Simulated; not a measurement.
Entries from a set of simulations; values are calculated unless marked as measured.

**Random alloy of the zinc-blende InAs-InSb line, x = 0.625 (64 atoms): cost and accuracy of settings**

The cell holds 64 atoms: 32 In, 12 As and 20 Sb. Cell: a = 12.930 Å, b = 12.930 Å, c = 12.930 Å, α = 90.0°, β = 90.0°, γ = 90.0°. It derives from InAs and InSb. zinc-blende InAs-InSb: 64 atoms, 20 of 32 As sites given to Sb at random, cell and internal coordinates interpolated linearly between the end members (Vegard's rule); not relaxed, displaced by a Gaussian of 0.02 A. Lattice constants are starting values near those of PBE.

* method: Kohn-Sham DFT, PBE, PAW (set soft_2), plane waves (and 3 further levels or steps)
* program: unnamed code
* settings of one run: cutoff 420 eV, 1×1×1 k-mesh, Fermi-Dirac occupations, smearing width 0.025 eV, threads 4, repeats 1×1×1, PAW set soft 2
* cost: 8 runs, 38 min in all on 4 threads of Arm Neoverse N1, shared host (the runs of this entry)
* notes: One k-point samples the zone, so gaps and level spacings can miss the band edges. Levels near the Fermi energy are neither full nor empty under the smearing, so no gap is quoted. The geometry was built by rule, was displaced at random and isn’t relaxed at this level: its force components are 0.39 eV/Å r.m.s. The host structure and its lattice constant were typed by rule, without a check against the phase diagram. Only the Γ point is sampled in the main run, in a cell whose shortest periodic width is 13 Å, which is coarse for a cell with partly filled levels. Spin–orbit coupling is left out, which matters for the levels of the heavy elements.
* free energy per atom: -5735.9085 eV/atom
* density: 5.384 g/cm³
* pressure: 1.103 GPa
* r.m.s. force component: 0.3859 eV/Å
* wall time of the 8 DFT runs: 38 min

Tightening the reference moves its forces by 0.027 % with a cutoff of 600 eV and 6.3 % with the k-mesh 2×2×2, so it isn't converged in k-sampling. Of the other numerical variants, support functions low (0.074 %) stays within 1 % of the reference. Among the changes of functional, dispersion, potentials or spin set against this reference, functional LDA moves the forces most, by 34 meV/Å r.m.s. (8.8 %).

[Hosts, paths, dates, database ids (printed as entryN), source tags and the programs' standing remarks are cut or masked in the printed files.]
